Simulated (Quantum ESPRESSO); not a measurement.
# O on fcc sites of Ni(111): a series in the coverage, part 6 of 11

Wanted: a table for O on fcc sites of Ni(111) against the coverage, and what can be fitted to it.

Quantum ESPRESSO 7.5; plane-wave DFT, PBE, GBRV ultrasoft pseudopotentials.

So far. Step 6 (SCF with pw.x, 0 ML): The vacuum levels are read from the outermost 0.7 Å of the cell on either side. Step 6 (SCF with pw.x, 0 ML): Inside the slab this potential holds the local part of the pseudopotentials, which can be repulsive at the nuclei; only its value in the vacuum has a meaning of its own.

### 7. Relaxation with pw.x, 0.1667 ML

System of this step: Ni(111), 3 layers, 6 sites a cell, 1 O on fcc sites. The cell holds 19 atoms: 18 Ni and 1 O. Its edges and angles: a = 7.462 Å, b = 4.975 Å, c = 19.294 Å, α = 90.0°, β = 90.0°, γ = 60.0°. It derives from Ni. Vacuum lies along c.

The input, m1.relax.in:

```
&control
  prefix = 'm1.relax'
  outdir = './out'
  pseudo_dir = './pseudo'
  nstep = 70
  forc_conv_thr = 0.0015
  calculation = 'relax'
/
&system
  ibrav = 0
  nat = 19
  ntyp = 2
  ecutwfc = 40
  ecutrho = 200
  occupations = 'smearing'
  smearing = 'mv'
  degauss = 0.02
  nspin = 2
  starting_magnetization(1) = 0.12
/
&electrons
  conv_thr = 1e-07
  mixing_beta = 0.3
  electron_maxstep = 120
  mixing_mode = 'local-TF'
/
&ions
/
ATOMIC_SPECIES
  Ni  58.6934  ni_pbe_v1.4.uspp.F.UPF
  O   15.9990  o_pbe_v1.2.uspp.F.UPF
CELL_PARAMETERS angstrom
  7.46185267399947 0.00000000000000 0.00000000000000
  2.48728422466649 4.30810264998692 0.00000000000000
  0.00000000000000 0.00000000000000 19.29406685447100
ATOMIC_POSITIONS crystal
  Ni  0.000000000000 0.000000000000 0.362553423773 0 0 0
  Ni  0.000000000000 0.500000000000 0.362553423773 0 0 0
  Ni  0.333333333300 0.000000000000 0.362553423773 0 0 0
  Ni  0.333333333300 0.500000000000 0.362553423773 0 0 0
  Ni  0.666666666700 0.000000000000 0.362553423773 0 0 0
  Ni  0.666666666700 0.500000000000 0.362553423773 0 0 0
  Ni  0.111111111100 0.166666666700 0.467811640226 0 0 0
  Ni  0.111111111100 0.666666666700 0.467811640226 0 0 0
  Ni  0.444444444500 0.166666666700 0.467811640226 0 0 0
  Ni  0.444444444500 0.666666666700 0.467811640226 0 0 0
  Ni  0.777777777800 0.166666666700 0.467811640226 0 0 0
  Ni  0.777777777800 0.666666666700 0.467811640226 0 0 0
  Ni  0.888888888900 0.833333333300 0.573069856680
  Ni  0.888888888900 0.333333333300 0.573069856680
  Ni  0.222222222200 0.833333333300 0.573069856680
  Ni  0.222222222200 0.333333333300 0.573069856680
  Ni  0.555555555600 0.833333333300 0.573069856680
  Ni  0.555555555600 0.333333333300 0.573069856680
  O   0.000000000000 0.000000000000 0.637446576227
K_POINTS automatic
  4 5 1 0 0 0
```

Started as:

```sh
$ OMP_NUM_THREADS=1 mpirun -n 16 pw.x -nk 1 -in m1.relax.in > m1.relax.out
```

Log:

```text
[banner, memory and clock lines left out]
Program PWSCF v.7.5 starts
[...]
number of electrons       =       330.00
     number of Kohn-Sham states=          198
     kinetic-energy cutoff     =      40.0000  Ry
     charge density cutoff     =     200.0000  Ry
[...]
number of k points=    11  Marzari-Vanderbilt smearing, width (Ry)=  0.0200
[...]
Dense  grid:   199767 G-vectors     FFT dimensions: (  64,  45, 180)
[...]
negative rho (up, down):  5.536E-03 4.310E-03
     Starting wfcs are  238 randomized atomic wfcs
[...]
negative rho (up, down):  5.805E-01 6.328E-01
[...]
estimated scf accuracy    <    3437.58096880 Ry
     total magnetization       =     4.06 Bohr mag/cell
     absolute magnetization    =     4.20 Bohr mag/cell
[...]
negative rho (up, down):  4.288E-01 4.632E-01
[...]
estimated scf accuracy    <     246.66962947 Ry
     total magnetization       =    13.50 Bohr mag/cell
     absolute magnetization    =    15.09 Bohr mag/cell
[...]
negative rho (up, down):  3.083E-01 3.336E-01
[...]
estimated scf accuracy    <      71.79553790 Ry
     total magnetization       =    17.65 Bohr mag/cell
     absolute magnetization    =    19.15 Bohr mag/cell
[...]
negative rho (up, down):  1.378E-01 1.504E-01
[...]
estimated scf accuracy    <      20.35996268 Ry
     total magnetization       =    14.80 Bohr mag/cell
     absolute magnetization    =    16.91 Bohr mag/cell
[...]
negative rho (up, down):  7.274E-02 8.052E-02
[...]
estimated scf accuracy    <       7.33861006 Ry
     total magnetization       =    12.43 Bohr mag/cell
     absolute magnetization    =    14.60 Bohr mag/cell
[...]
negative rho (up, down):  6.250E-03 7.340E-03
[...]
estimated scf accuracy    <       2.03973550 Ry
     total magnetization       =    13.39 Bohr mag/cell
     absolute magnetization    =    15.50 Bohr mag/cell
[...]
negative rho (up, down):  2.459E-05 2.813E-05
[...]
estimated scf accuracy    <       1.41397600 Ry
     total magnetization       =    13.27 Bohr mag/cell
     absolute magnetization    =    15.33 Bohr mag/cell
[...]
negative rho (up, down):  1.670E-03 1.663E-03
[...]
estimated scf accuracy    <       1.04070491 Ry
     total magnetization       =    13.16 Bohr mag/cell
     absolute magnetization    =    15.18 Bohr mag/cell
[...]
negative rho (up, down):  1.114E-03 1.098E-03
[...]
estimated scf accuracy    <       0.61782967 Ry
     total magnetization       =    12.95 Bohr mag/cell
     absolute magnetization    =    14.90 Bohr mag/cell
[...]
negative rho (up, down):  4.448E-03 4.021E-03
[...]
estimated scf accuracy    <       0.54500704 Ry
     total magnetization       =    12.93 Bohr mag/cell
     absolute magnetization    =    14.86 Bohr mag/cell
[...]
negative rho (up, down):  2.827E-02 2.748E-02
[...]
estimated scf accuracy    <       0.25690444 Ry
     total magnetization       =    12.85 Bohr mag/cell
     absolute magnetization    =    14.65 Bohr mag/cell
[...]
negative rho (up, down):  7.605E-02 7.619E-02
[...]
estimated scf accuracy    <       0.18335884 Ry
     total magnetization       =    12.98 Bohr mag/cell
     absolute magnetization    =    14.70 Bohr mag/cell
[...]
negative rho (up, down):  5.370E-02 5.156E-02
[...]
estimated scf accuracy    <       0.13662318 Ry
     total magnetization       =    13.14 Bohr mag/cell
     absolute magnetization    =    14.84 Bohr mag/cell
[...]
negative rho (up, down):  8.765E-02 8.626E-02
[...]
estimated scf accuracy    <       0.10129412 Ry
     total magnetization       =    13.14 Bohr mag/cell
     absolute magnetization    =    14.87 Bohr mag/cell
[...]
negative rho (up, down):  8.105E-02 7.616E-02
[...]
estimated scf accuracy    <       0.11120224 Ry
     total magnetization       =    13.22 Bohr mag/cell
     absolute magnetization    =    14.97 Bohr mag/cell
[...]
negative rho (up, down):  9.807E-02 9.259E-02
[...]
estimated scf accuracy    <       0.03385497 Ry
     total magnetization       =    13.20 Bohr mag/cell
     absolute magnetization    =    15.14 Bohr mag/cell
[...]
negative rho (up, down):  9.001E-02 8.516E-02
[...]
estimated scf accuracy    <       0.02180283 Ry
     total magnetization       =    13.24 Bohr mag/cell
     absolute magnetization    =    15.21 Bohr mag/cell
[...]
negative rho (up, down):  5.193E-02 5.003E-02
[...]
estimated scf accuracy    <       0.01614336 Ry
     total magnetization       =    13.23 Bohr mag/cell
     absolute magnetization    =    15.21 Bohr mag/cell
[...]
negative rho (up, down):  4.110E-02 4.029E-02
[...]
estimated scf accuracy    <       0.00824680 Ry
     total magnetization       =    13.20 Bohr mag/cell
     absolute magnetization    =    15.18 Bohr mag/cell
[...]
negative rho (up, down):  3.330E-02 3.302E-02
[...]
estimated scf accuracy    <       0.00647213 Ry
     total magnetization       =    13.24 Bohr mag/cell
     absolute magnetization    =    15.20 Bohr mag/cell
[...]
negative rho (up, down):  1.934E-02 1.931E-02
[...]
estimated scf accuracy    <       0.00439391 Ry
     total magnetization       =    13.26 Bohr mag/cell
     absolute magnetization    =    15.21 Bohr mag/cell
[...]
negative rho (up, down):  1.208E-02 1.214E-02
[...]
estimated scf accuracy    <       0.00127970 Ry
     total magnetization       =    13.28 Bohr mag/cell
     absolute magnetization    =    15.21 Bohr mag/cell
[...]
negative rho (up, down):  8.667E-03 8.689E-03
[...]
estimated scf accuracy    <       0.00102592 Ry
     total magnetization       =    13.29 Bohr mag/cell
     absolute magnetization    =    15.22 Bohr mag/cell
[...]
negative rho (up, down):  1.000E-02 9.784E-03
[...]
estimated scf accuracy    <       0.00082901 Ry
     total magnetization       =    13.29 Bohr mag/cell
     absolute magnetization    =    15.22 Bohr mag/cell
[...]
negative rho (up, down):  8.160E-03 7.959E-03
[...]
estimated scf accuracy    <       0.00027888 Ry
     total magnetization       =    13.30 Bohr mag/cell
     absolute magnetization    =    15.23 Bohr mag/cell
[...]
negative rho (up, down):  7.202E-03 7.027E-03
[...]
estimated scf accuracy    <       0.00017190 Ry
     total magnetization       =    13.30 Bohr mag/cell
     absolute magnetization    =    15.24 Bohr mag/cell
[...]
negative rho (up, down):  3.825E-03 4.005E-03
[...]
estimated scf accuracy    <       0.00013210 Ry
     total magnetization       =    13.30 Bohr mag/cell
     absolute magnetization    =    15.24 Bohr mag/cell
[...]
negative rho (up, down):  3.070E-03 3.384E-03
[...]
estimated scf accuracy    <       0.00004510 Ry
     total magnetization       =    13.31 Bohr mag/cell
     absolute magnetization    =    15.25 Bohr mag/cell
[...]
negative rho (up, down):  2.511E-03 2.879E-03
[...]
estimated scf accuracy    <       0.00002049 Ry
     total magnetization       =    13.31 Bohr mag/cell
     absolute magnetization    =    15.24 Bohr mag/cell
[...]
negative rho (up, down):  2.169E-03 2.562E-03
[...]
estimated scf accuracy    <       0.00000607 Ry
     total magnetization       =    13.31 Bohr mag/cell
     absolute magnetization    =    15.24 Bohr mag/cell
[...]
negative rho (up, down):  2.058E-03 2.452E-03
[...]
estimated scf accuracy    <       0.00000480 Ry
     total magnetization       =    13.31 Bohr mag/cell
     absolute magnetization    =    15.24 Bohr mag/cell
[...]
negative rho (up, down):  1.724E-03 2.133E-03
[...]
estimated scf accuracy    <       0.00000276 Ry
     total magnetization       =    13.31 Bohr mag/cell
     absolute magnetization    =    15.24 Bohr mag/cell
[...]
negative rho (up, down):  1.640E-03 2.052E-03
[...]
estimated scf accuracy    <       0.00000120 Ry
     total magnetization       =    13.31 Bohr mag/cell
     absolute magnetization    =    15.24 Bohr mag/cell
[...]
negative rho (up, down):  1.518E-03 1.927E-03
[...]
estimated scf accuracy    <       0.00000082 Ry
     total magnetization       =    13.31 Bohr mag/cell
     absolute magnetization    =    15.25 Bohr mag/cell
[...]
negative rho (up, down):  1.405E-03 1.815E-03
[...]
estimated scf accuracy    <       0.00000076 Ry
     total magnetization       =    13.31 Bohr mag/cell
     absolute magnetization    =    15.25 Bohr mag/cell
[...]
negative rho (up, down):  1.377E-03 1.790E-03
[...]
estimated scf accuracy    <       0.00000021 Ry
     total magnetization       =    13.31 Bohr mag/cell
     absolute magnetization    =    15.25 Bohr mag/cell
[...]
negative rho (up, down):  1.347E-03 1.759E-03
[...]
the Fermi energy is     2.2211 ev
!    total energy              =   -6210.73587475 Ry
     estimated scf accuracy    <       0.00000010 Ry
     smearing contrib. (-TS)   =       0.00043814 Ry
     internal energy E=F+TS    =   -6210.73631289 Ry
[...]
one-electron contribution =  -38024.16473560 Ry
     hartree contribution      =   19038.80967628 Ry
     xc contribution           =    -646.60601056 Ry
     ewald contribution        =   13421.22475699 Ry
     total magnetization       =    13.31 Bohr mag/cell
     absolute magnetization    =    15.25 Bohr mag/cell
     convergence has been achieved in  37 iterations
     negative rho (up, down):  1.347E-03 1.759E-03
[...]
Total force =     0.066264     Total SCF correction =     0.001751
[...]
negative rho (up, down):  2.744E-03 1.706E-03
[...]
negative rho (up, down):  1.672E-02 1.559E-02
[...]
estimated scf accuracy    <       0.06312785 Ry
     total magnetization       =    13.32 Bohr mag/cell
     absolute magnetization    =    15.25 Bohr mag/cell
[...]
negative rho (up, down):  1.183E-02 1.091E-02
[...]
estimated scf accuracy    <       0.08666570 Ry
     total magnetization       =    13.27 Bohr mag/cell
     absolute magnetization    =    15.21 Bohr mag/cell
[...]
negative rho (up, down):  8.625E-03 7.938E-03
[...]
estimated scf accuracy    <       0.00872500 Ry
     total magnetization       =    13.27 Bohr mag/cell
     absolute magnetization    =    15.21 Bohr mag/cell
[...]
negative rho (up, down):  5.860E-03 5.654E-03
[...]
estimated scf accuracy    <       0.00412321 Ry
     total magnetization       =    13.26 Bohr mag/cell
     absolute magnetization    =    15.20 Bohr mag/cell
[...]
negative rho (up, down):  4.567E-03 4.601E-03
[...]
estimated scf accuracy    <       0.00079071 Ry
     total magnetization       =    13.25 Bohr mag/cell
     absolute magnetization    =    15.18 Bohr mag/cell
[...]
negative rho (up, down):  4.111E-03 4.308E-03
[...]
estimated scf accuracy    <       0.00015321 Ry
     total magnetization       =    13.24 Bohr mag/cell
     absolute magnetization    =    15.17 Bohr mag/cell
[...]
negative rho (up, down):  3.279E-03 3.539E-03
[...]
estimated scf accuracy    <       0.00005757 Ry
     total magnetization       =    13.24 Bohr mag/cell
     absolute magnetization    =    15.17 Bohr mag/cell
[...]
negative rho (up, down):  2.605E-03 2.907E-03
[...]
estimated scf accuracy    <       0.00003358 Ry
     total magnetization       =    13.24 Bohr mag/cell
     absolute magnetization    =    15.16 Bohr mag/cell
[...]
negative rho (up, down):  2.111E-03 2.440E-03
[...]
estimated scf accuracy    <       0.00000947 Ry
     total magnetization       =    13.23 Bohr mag/cell
     absolute magnetization    =    15.16 Bohr mag/cell
[...]
negative rho (up, down):  1.823E-03 2.170E-03
[...]
estimated scf accuracy    <       0.00000655 Ry
     total magnetization       =    13.23 Bohr mag/cell
     absolute magnetization    =    15.15 Bohr mag/cell
[...]
negative rho (up, down):  1.694E-03 2.058E-03
[...]
estimated scf accuracy    <       0.00000290 Ry
     total magnetization       =    13.22 Bohr mag/cell
     absolute magnetization    =    15.15 Bohr mag/cell
[...]
negative rho (up, down):  1.615E-03 1.993E-03
[...]
estimated scf accuracy    <       0.00000236 Ry
     total magnetization       =    13.22 Bohr mag/cell
     absolute magnetization    =    15.15 Bohr mag/cell
[...]
negative rho (up, down):  1.572E-03 1.965E-03
[...]
estimated scf accuracy    <       0.00000219 Ry
     total magnetization       =    13.22 Bohr mag/cell
     absolute magnetization    =    15.14 Bohr mag/cell
[...]
negative rho (up, down):  1.530E-03 1.931E-03
[...]
estimated scf accuracy    <       0.00000073 Ry
     total magnetization       =    13.22 Bohr mag/cell
     absolute magnetization    =    15.14 Bohr mag/cell
[...]
negative rho (up, down):  1.501E-03 1.906E-03
[...]
estimated scf accuracy    <       0.00000027 Ry
     total magnetization       =    13.22 Bohr mag/cell
     absolute magnetization    =    15.14 Bohr mag/cell
[...]
negative rho (up, down):  1.470E-03 1.876E-03
[...]
estimated scf accuracy    <       0.00000020 Ry
     total magnetization       =    13.22 Bohr mag/cell
     absolute magnetization    =    15.14 Bohr mag/cell
[...]
negative rho (up, down):  1.434E-03 1.839E-03
[...]
estimated scf accuracy    <       0.00000012 Ry
     total magnetization       =    13.22 Bohr mag/cell
     absolute magnetization    =    15.14 Bohr mag/cell
[...]
negative rho (up, down):  1.423E-03 1.825E-03
[...]
estimated scf accuracy    <       0.00000012 Ry
     total magnetization       =    13.22 Bohr mag/cell
     absolute magnetization    =    15.14 Bohr mag/cell
[...]
negative rho (up, down):  1.358E-03 1.764E-03
[...]
```

Elapsed: 55 min, on 16 MPI ranks of Arm Neoverse V2, shared host; peak memory 3.3 GiB; 15 h of CPU time.

The steps of the relaxation:

| step | energy less that of the first step (eV) | largest force (eV/Å) |
| --- | --- | --- |
| 1 | 0.0000 | 1.1402 |
| 2 | -0.0513 | 0.7413 |
| 3 | -0.0936 | 0.3408 |
| 4 | -0.1254 | 0.2585 |
| 5 | -0.1302 | 0.1704 |
| 6 | -0.1326 | 0.0684 |
| 7 | -0.1328 | 0.0524 |

The atoms that moved most (Å):

| atom | dx | dy | dz | length |
| --- | --- | --- | --- | --- |
| O19 | -0.003 | 0.001 | -0.085 | 0.085 |
| Ni16 | 0.037 | -0.025 | -0.051 | 0.068 |
| Ni18 | -0.035 | 0.022 | -0.049 | 0.064 |
| Ni15 | 0.029 | -0.014 | 0.052 | 0.061 |
| Ni13 | -0.032 | -0.011 | 0.043 | 0.055 |
| Ni14 | 0.000 | 0.032 | 0.044 | 0.055 |
| Ni17 | 0.004 | -0.006 | -0.053 | 0.053 |

The relaxation lowers the energy by 7 meV an atom. On the free atoms the largest force ends at 0.052 eV/Å.

Read from the output:

- free energy: -84501.4992 eV
- Fermi energy: 2.259 eV
- magnetization: 13.07 μB
- absolute magnetization: 14.94 μB

(Part 6 of 11 ends here.)

[Logs are printed without paths, hosts, clocks, repeated set-up lines and the standing remarks that a program may print on its own settings, such as how far it seeks lower states.]

[Hosts, paths, dates, database ids (printed as entryN), source tags and the programs' standing remarks are cut or masked in the printed files.]

[Maps of the electrostatic potential energy from the unnamed code leave out the sawtooth potential of an applied field or a dipole correction, so their vacuum need not be flat; planar profiles and work functions include it.]
